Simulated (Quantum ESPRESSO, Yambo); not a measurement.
# A GW chain in Yambo: SnSeS (1T monolayer (Janus)), part 3 of 3

How does a plane-wave GW calculation on SnSeS (1T monolayer (Janus)) run from the first input to the gap?

Quantum ESPRESSO 7.5 and Yambo 5.3.0; PBE and many-body steps on it, plane waves. Known limits of the many-body steps: not at the basis limit; no spin-orbit coupling.

So far. Step 3 (Bands along the symmetry lines): The gap is 0.962 eV, −0.059 eV from the run before at this level. Step 4 (Empty states on the mesh, 6×6×1 mesh, 153 bands): On this mesh the gap is 0.962 eV.

## 6. Screening and self-energy, 6×6×1 mesh, 153 bands, screening to 142.9 eV

G0W0 replaces the xc potential by the self-energy, built once from these orbitals. Only a window of levels is corrected, while the sums run over the empty bands that the input names.

This step: G0W0 on PBE, plane waves, norm-conserving pseudopotentials.

The input, gw1.in:

```
HF_and_locXC
gw0
dyson
ppa
em1d
rim_cut
rim_w
RandQpts= 3000000
RandGvec= 100 RL
CUTGeo= "slab z"
RandGvecW= 9 RL
EXXRLvcs= 104 Ry
VXCRLvcs= 416 Ry
Chimod= "HARTREE"
% BndsRnXp
 1 | 153 |
%
NGsBlkXp= 10.5 Ry
% LongDrXp
 1 | 1 | 0 |
%
% GbndRnge
 1 | 153 |
%
DysSolver= "n"
ExtendOut
PPAPntXp= 27.21138 eV
% QPkrange
 1 | 7 | 22 | 28 |
%
```

Launch:

```console
$ OMP_NUM_THREADS=1 mpirun -n 4 yambo -F gw1.in -J gw1 -C gw1 > gw1.log
```

The program printed:

```text
 Yambo, version 5.3.0

 [02] CORE Variables Setup
 =========================

  [... cell, symmetries and grids as in the set-up ...]

  [02.05] Energies & Occupations
  ==============================

  [X] === General ===
  [X] Electronic Temperature                        :  0.000000  0.000000 [eV K]
  [X] Bosonic    Temperature                        :  0.000000  0.000000 [eV K]
  [X] Finite Temperature mode                       : no
  [X] El. density                                   :  0.27876E+24 [cm-3]
  [X] Fermi Level                                   : -0.454077 [eV]

  [X] === Gaps and Widths ===
  [X] Conduction Band Min                           :  0.961698 [eV]
  [X] Valence Band Max                              :  0.000000 [eV]
  [X] Filled Bands                                  :  26
  [X] Empty Bands                                   :   27  153
  [X] Direct Gap                                    :  1.358854 [eV]
  [X] Direct Gap localized at k                     :   4
  [X] Indirect Gap                                  :  0.961698 [eV]
  [X] Indirect Gap between kpts                     :   1   4
  [X] Last valence band width                       :  0.774653 [eV]
  [X] 1st conduction band width                     :  1.298098 [eV]

 [03] Transferred momenta grid and indexing
 ==========================================

 IBZ Q-points                                      :   7
 BZ  Q-points                                      :   36

 K/Q-points units:
 rlu = crystal or reduced units; cc = cartesian coordinates; iku = interal k-units

 Q [1]          [rlu]:  0.000000  0.000000  0.000000
 Q [2]          [rlu]: -0.23073E-16  0.16667       0.0000
 Q [3]          [rlu]: -0.46145E-16  0.33333       0.0000
 Q [4]          [rlu]:  0.69218E-16 -0.50000       0.0000
 Q [5]          [rlu]:  0.166667  0.166667  0.000000
 Q [6]          [rlu]:  0.166667  0.333333  0.000000
 Q [7]          [rlu]:  0.333333  0.333333  0.000000

 [04] Coloumb potential Random Integration (RIM)
 ===============================================

 Performing RIM of v_slab

  [04.01] RIM initialization
  ==========================

  * Diagonal components only detected *

  8 x (sBL volume)        :  0.043788 [a.u.]
  sBZ random points       :  3000000
  Points outside the sBZ  :  24001124
  RL volume               :  0.197045 [a.u.]
  Integrated volume       :  0.197036 [a.u.]

  [04.02] RIM integrals
  =====================

  Gamma point sphere radius             :  0.039649 [a.u.]
  Points outside the sphere             :  2398760
  [Int_sBZ(q=0) 1/q^2]*(Vol_sBZ)^(-1/3) =:  7.501586
                                 should be <:  7.795600

  Summary of Coulomb integrals for non-metallic bands |Q|[au] RIM/Bare

  Q [1] 0.100000E-4 0.962285 * Q [2] 0.168858 1.002944
  Q [5] 0.292471 1.025942 * Q [3] 0.337716 1.024230
  Q [6] 0.446756 1.017703 * Q [4] 0.506574 1.014875
  Q [7] 0.584941 1.011225
  Non-periodic chartesian directions : none
  Optical renormalization            :  28.34589 [au]
  Polarizability dimension           : length

 [05] Coloumb potential CutOffslab
 =================================

 Cut directionsZ
 Slab Cutoff:Z
 Symmetry test passed : yes

 [06] Dipoles
 ============

  [06.01] Setup: observables and procedures
  =========================================

  [WARNING] [x,Vnl] slows the Dipoles computation. To neglect it rename the ns.kb_pp file

 [07] Dynamic Dielectric Matrix (PPA)
 ====================================

 [WR./gw1//ndb.pp]---------------------------------------------------------------
  Brillouin Zone Q/K grids (IBZ/BZ)                :    7   36    7   36
  RL vectors                                       :  26593 [WF]
  Coulomb cutoff potential                         : slab z
  Electronic Temperature                           :  0.000000 [K]
  Bosonic    Temperature                           :  0.000000 [K]
  PPA    diel. fun.  energies                      : Perdew, Burke & Ernzerhof(X)+Perdew, Burke & Ernzerhof(C)
  wavefunctions                                    : Perdew, Burke & Ernzerhof(X)+Perdew, Burke & Ernzerhof(C)
  Global Gauge                                     : length
  X matrix size                                    :   689
  X band range                                     :    1  153
  X e/h energy range                               : -1.000000 -1.000000 [eV]
  X Time ordering                                  : R
  X Hxc Kernel                                     : HARTREE
  X Drude frequency                                :  0.000000  0.000000
  X poles                                          :  100.0000 [o/o]
  RL vectors in the sum                            :  26593
  [r,Vnl] included                                 : yes
  Field direction                                  :  0.707107E-5  0.707107E-5   0.00000
  BZ energy Double Grid                            : no
  BZ energy DbGd points                            : 0
  BZ Q point size factor                           : -1.000000
  X Optical Averaged directions                    : none

 [08] Local Exchange-Correlation + Non-Local Fock
 ================================================

 [VXC] Plane waves :  180431
 [EXS] Plane waves :  22635

 QP @ state[ 1 ] K range:   1   7
 QP @ state[ 1 ] b range:  22  28

 [xc] Functional : Perdew, Burke & Ernzerhof(X)+Perdew, Burke & Ernzerhof(C)
 [xc] LIBXC used to calculate xc functional
  PP Number of Atomic Species                      :  3
  NLCC RL compoments                               :  180431
  PP Number of Atomic Species                      :  3
  NLCC RL compoments                               :  180431

 [xc] E_xc :  -45.32147 [Ha]
      E_xc :  -90.64294 [Ry]

  Local XC kind (lXC) : Perdew, Burke & Ernzerhof(X)+Perdew, Burke & Ernzerhof(C)
  Non-Local XC kind (nlXC) : Hartree-Fock

  Corrections @ K [1] :  [eV]
 <22|nlXC|22> = -15.60501  0.34319E-17 <22|lXC|22> = -12.48867 -0.94408E-16
 <23|nlXC|23> = -15.92246  0.19312E-16 <23|lXC|23> = -13.31804  0.37873E-33
 <24|nlXC|24> = -15.92246  0.11580E-16 <24|lXC|24> = -13.31804  0.12112E-30
 <25|nlXC|25> = -16.47535 -0.34457E-17 <25|lXC|25> = -14.45446 -0.47204E-16
 <26|nlXC|26> = -16.47532  0.69231E-17 <26|lXC|26> = -14.45446 -0.37763E-15
 <27|nlXC|27> = -9.590999  0.13090E-17 <27|lXC|27> = -12.84623 -0.65285E-26
 <28|nlXC|28> = -7.241612  0.15231E-17 <28|lXC|28> = -11.27862 -0.36036E-27

  Corrections @ K [2] :  [eV]
 <22|nlXC|22> = -15.61025  0.88165E-17 <22|lXC|22> = -12.53034 -0.23602E-15
 <23|nlXC|23> = -15.88258  0.22177E-17 <23|lXC|23> = -13.16183 -0.23602E-16
 <24|nlXC|24> = -15.79419 -0.38251E-17 <24|lXC|24> = -13.20225 -0.18882E-15
[...]
Corrections @ K [3] :  [eV]
[...]
Corrections @ K [4] :  [eV]
[...]
Corrections @ K [5] :  [eV]
[...]
Corrections @ K [6] :  [eV]
[...]
Corrections @ K [7] :  [eV]
[...]
<24|nlXC|24> = -15.72037  0.57713E-18 <24|lXC|24> = -12.21806  0.14161E-15
 <25|nlXC|25> = -15.82719 -0.17153E-17 <25|lXC|25> = -12.89870  0.35403E-16
 <26|nlXC|26> = -15.96810  0.13309E-16 <26|lXC|26> = -13.31523  0.14161E-15
 <27|nlXC|27> = -9.693380 -0.84112E-18 <27|lXC|27> = -13.35409 -0.47204E-16
 <28|nlXC|28> = -6.611761  0.19543E-17 <28|lXC|28> = -11.15717  0.23602E-16

  [08.01] Hartree-Fock occupations report
  =======================================

  [Hartree-Fock] === General ===
  [Hartree-Fock] Electronic Temperature             :  0.000000  0.000000 [eV K]
  [Hartree-Fock] Bosonic    Temperature             :  0.000000  0.000000 [eV K]
  [Hartree-Fock] Finite Temperature mode            : no
  [Hartree-Fock] El. density                        :  0.27876E+24 [cm-3]
  [Hartree-Fock] Fermi Level                        : -0.454077 [eV]

  [Hartree-Fock] === Gaps and Widths ===
  [Hartree-Fock] Conduction Band Min                :  4.145719 [eV]
  [Hartree-Fock] Valence Band Max                   : -2.020857 [eV]
  [Hartree-Fock] Filled Bands                       :  26
  [Hartree-Fock] Empty Bands                        :   27  153
  [Hartree-Fock] Direct Gap                         :  6.884258 [eV]
  [Hartree-Fock] Direct Gap localized at k          :   4
  [Hartree-Fock] Indirect Gap                       :  6.166576 [eV]
  [Hartree-Fock] Indirect Gap between kpts          :   1   4
  [Hartree-Fock] Last valence band width            :  1.406673 [eV]
  [Hartree-Fock] 1st conduction band width          :  1.797781 [eV]

 [09] Dyson equation: Newton solver
 ==================================

  [09.01] RIM-W interpolation
  ===========================

  [WARNING] RIM-W works only for 2D semiconductors with slab cutoff
  Found compatible q grid: 2D
  q_min[ 1 ]:  0.16667      0.37624E-11   0.0000     [rlu]
   0.166667  0.083333  0.000000 [iku]
  q_min[ 2 ]:  0.23073E-16  0.16667       0.0000     [rlu]
   0.23073E-16  0.16667       0.0000     [iku]
  G-vectors :   9
  G-vectors loaded:   63
  Number of interpolated frequencies:  2

  Evaluating coefficients q = 0
  Evaluating coefficients q = 0

  [09.02] RIM-W integrals
  =======================

  8 x (sBL volume)        :  0.043788 [a.u.]
  sBZ random points       :  3000000
  Points outside the sBZ  :  24001124
  RL volume               :  0.197045 [a.u.]
  Integrated volume       :  0.197036 [a.u.]

  [09.03] RIM integrals
  =====================

  Comparison between head Wc = W - v averages: < Wc > [au] RIM-W/RIM

   < -Wc [Q = 1] > 0.316620E-1 0.353276E-4 * < -Wc [Q = 2] > 0.005293 0.005121
   < -Wc [Q = 3] > 0.101481E-2 0.996341E-3 * < -Wc [Q = 4] > 0.351320E-3 0.347449E-3
   < -Wc [Q = 5] > 0.001467 0.001438 * < -Wc [Q = 6] > 0.498540E-3 0.493654E-3
   < -Wc [Q = 7] > 0.242722E-3 0.241496E-3

  Comparison between head Wc = W - v averages: < Wc > [au] RIM-W/RIM

   < -Wc [G = 1,G`=0] > 0.316620E-1 0.353276E-4 * < -Wc [G = 2,G`=0] >-0.001828 0.000000
   < -Wc [G = 3,G`=0] >-0.001829 0.000000 * < -Wc [G = 4,G`=0] >-0.992593E-5  0.00000
   < -Wc [G = 5,G`=0] >-0.990826E-5  0.00000 * < -Wc [G = 6,G`=0] > 0.143753E-3  0.00000
   < -Wc [G = 7,G`=0] > 0.143734E-3  0.00000 * < -Wc [G = 8,G`=0] >-0.256362E-4  0.00000
   < -Wc [G = 9,G`=0] >-0.256347E-4  0.00000

 [10] G0W0 (W PPA)
 =================

 [  GW  ] Bands range     :    1  153
 [GW/PPA] G damping       :  0.100000 [eV]

 QP @ state[ 1 ] K range:   1   7
 QP @ state[ 1 ] b range:  22  28

  Sc/G bands                                       :    1  153
  Sc/G damping                                     :  0.100000 ev
  Sc bands terminator                              : no
  Sx RL components                                 :  22635

  QP @ state[ 1 ] K range                          :   1   7
  QP @ state[ 1 ] b range                          :  22  28
  GF energies kind                                 : Perdew, Burke & Ernzerhof(X)+Perdew, Burke & Ernzerhof(C)
  GF WF`s kind                                     : Perdew, Burke & Ernzerhof(X)+Perdew, Burke & Ernzerhof(C)
  Xs energies kind                                 : Perdew, Burke & Ernzerhof(X)+Perdew, Burke & Ernzerhof(C)
  Xs WF`s kind                                     : Perdew, Burke & Ernzerhof(X)+Perdew, Burke & Ernzerhof(C)

 [14] Game Over & Game summary
```

Hardware: 4 MPI ranks of Arm Neoverse V1, shared host.

This step gave:

- G0W0 gap on the mesh: 2.156 eV
- starting gap on the mesh: 0.9617 eV
- k of the valence top: 0, 0, 0
- k of the conduction bottom: 0, -0.5, 0
- least direct G0W0 gap on the computed points: 2.663 eV
- Z at the valence top: 0.7579
- Z at the conduction bottom: 0.7706

The gap on the mesh goes from 0.96 eV to 2.16 eV, a correction of +1.19 eV. The start differs from the 1.02 eV found before because the two sample other k points.

Limits: finite bands, cutoff and mesh; no spin-orbit coupling. v1 is the top filled band, c1 the lowest empty one. Levels before and after the correction, in eV, zero at the valence-band top of each column:

|  | conduction bottom | valence top |
| --- | --- | --- |
| Kohn-Sham | 0.96 | 0.00 |
| G0W0 | 2.16 | 0.00 |

|  | level | energy (eV) |
| --- | --- | --- |
| Kohn-Sham | Γ v4-v3 | -0.887 |
| Kohn-Sham | Γ v2-v1 | 0.000 |
| Kohn-Sham | Γ c1 | 1.644 |
| Kohn-Sham | Γ c2 | 3.277 |
| Kohn-Sham | (0 -0.5 0) v4 | -2.369 |
| Kohn-Sham | (0 -0.5 0) v3 | -2.227 |
| Kohn-Sham | (0 -0.5 0) v2 | -0.717 |
| Kohn-Sham | (0 -0.5 0) v1 | -0.397 |
| Kohn-Sham | (0 -0.5 0) c1 | 0.962 |
| Kohn-Sham | (0 -0.5 0) c2 | 4.259 |
| G0W0 | Γ v4-v3 | -1.063 |
| G0W0 | Γ v2-v1 | 0.000 |
| G0W0 | Γ c1 | 2.851 |
| G0W0 | Γ c2 | 4.374 |
| G0W0 | (0 -0.5 0) v4 | -2.607 |
| G0W0 | (0 -0.5 0) v3 | -2.531 |
| G0W0 | (0 -0.5 0) v2 | -0.965 |
| G0W0 | (0 -0.5 0) v1 | -0.507 |
| G0W0 | (0 -0.5 0) c1 | 2.156 |
| G0W0 | (0 -0.5 0) c2 | 5.385 |

## 7. Where the time went

Times are wall times on the hardware named with each run, good to a factor of about two.

| step | time | memory (GiB) |
| --- | --- | --- |
| ground state | 46 s | 0.94 |
| bands along the symmetry lines | 23 s | 0.69 |
| empty states on the mesh | 73 s | 1.6 |

## 8. What came out

| Item | Value |
| --- | --- |
| PBE gap | 0.96 eV, indirect |
| G0W0 gap on the mesh | 2.16 eV |
| GW settings | 6×6×1 mesh, 153 bands, screening to 142.9 eV, Godby-Needs plasmon pole |
| known limits | not at the basis limit; no spin-orbit coupling |

G0W0 moves the gap on the mesh from 0.96 eV to 2.16 eV (+1.19 eV), with Z of 0.76 and 0.77 at the edges. The dearest step here is «screening and self-energy». Bands and cutoff are finite, so the gap is not at the basis limit. The miss can reach some tenths of an eV and take either sign; the mesh is an error of its own. The many-body steps are scalar-relativistic: spin-orbit coupling is not in them.

[Paths, hosts, dates, memory and timing lines, banners, echoed tables and standing remarks are left out of the program output.]

[Logs are printed without paths, hosts, clocks, repeated set-up lines and the standing remarks that a program may print on its own settings, such as how far it seeks lower states.]

[Runs of the session that timed out or met a known fault of the program may be left out.]

[Hosts, paths, dates, database ids (printed as entryN), source tags and the programs' standing remarks are cut or masked in the printed files.]
